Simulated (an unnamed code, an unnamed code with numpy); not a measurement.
# Ge: Seebeck coefficient, 300 K against p-type doping, fitted and tested on a withheld row

System: Ge, 2 Ge in the cell, space group Fd-3m. Cell as run: a = 4.011, b = 4.011, c = 4.011 Å, angles 60.0, 60.0, 60.0°, 2 atoms. From the study “Band extrema and thermoelectric coefficients of Ge”.

Method: DFT r2SCAN, scalar-relativistic, plane waves, PAW; PAW set soft_1 (unnamed code). Settings shared by all rows: cutoff 500 eV. The valence top is 3-fold degenerate, so holes have several branches whose masses depend on direction. Spin–orbit coupling, left out here, would split a branch off, which lowers the hole density of states and the p-type Seebeck coefficient. At 300 K and 1e18 cm⁻³ the holes give a Lorenz number of 2.38e-8 V²/K², against 1.86e-8 for one parabolic band: non-parabolic or further bands raise it, and so does an edge that the interpolation resolves poorly, so the value is rough. Semilocal functionals usually give gaps that are too small, and light masses that are too light along with them. Spin–orbit coupling is left out, which can shift and split bands of the heavier elements.

Boltzmann transport in rigid bands with a constant relaxation time, without phonon drag. Mean of the diagonal.

The table, with one value held back:

| p-type doping (cm⁻³) | Seebeck coefficient, 300 K (μV/K) |
| --- | --- |
| 1.000e17 | 664.7 |
| 1.000e18 | ? |
| 3.000e18 | 378.7 |
| 1.000e19 | 280.3 |
| 3.000e19 | 201.1 |
| 1.000e20 | 124.0 |
| 3.000e20 | 55.6 |
| 1.000e21 | 23.5 |

Q: Choose a law, fit it, and give the withheld Seebeck coefficient, 300 K (p-type doping = 1.000e18 cm⁻³).

**Law.** For a non-degenerate semiconductor the Seebeck coefficient moves by (k/e) ln 10 = 198 μV/K for each decade of carriers, a straight line in log10 n. Only rows with |S| over 200 μV/K (a picked bound, near the onset of degeneracy) and past any maximum of |S| are used. In symbols, S = c0 + c1 log10 n, with Seebeck coefficient, 300 K in μV/K.

**Fit.** Least squares on 4 rows: the means are 18.4885 for log10 n and 381.2 for the value; the sums about the means are Sxx = 3.45453 and Sxy = -651.6. So c1 = Sxy/Sxx = -188.622 and c0 = 381.2 − c1 × 18.4885 = 3868.54.

| p-type doping (cm⁻³) | log10 n | computed | fit | computed − fit |
| --- | --- | --- | --- | --- |
| 1.000e17 | 17 | 664.7 | 661.97 | 2.73 |
| 3.000e18 | 18.477 | 378.7 | 383.37 | -4.67 |
| 1.000e19 | 19 | 280.3 | 284.72 | -4.42 |
| 3.000e19 | 19.477 | 201.1 | 194.75 | 6.35 |

The slope is -189 μV/K a decade, 95 % of the non-degenerate 198.

**Prediction.** At p-type doping = 1.000e18 cm⁻³, log10 n = 18, so the law predicts 473.34 μV/K. The computed value is 471.9 μV/K, 1.44 below the prediction (0.3 % of it). The row lies between fitted rows, so this is an interpolation. The miss is smaller than the rms residual of the fit, 4.72.

Measured cost of this study's runs, whether or not they are used above (unnamed code, r2SCAN, Ge, 2 atoms, cutoff 500 eV), all on 4 threads of Intel Xeon at 2.50GHz (Skylake/Cascade Lake), shared host:

| run | k-mesh | dense mesh | runs | wall time |
| --- | --- | --- | --- | --- |
| SCF | 6×6×6 | – | 1 | 2.1 s |
| cell relaxation | 10×10×10 | – | 2 | 6.3 to 11 s each |
| SCF, dense-mesh levels and bands, from a saved state | 10×10×10 | 18×18×18 | 1 | 8.2 s |
| SCF and states at listed k-points, from a saved state | 10×10×10 | – | 3 | 3 to 7.2 s each |

Each time is that of one step. Some steps read the files of earlier runs, which need not all be listed here.

[Hosts, paths, dates, database ids (printed as entryN), source tags and the programs' standing remarks are cut or masked in the printed files.]
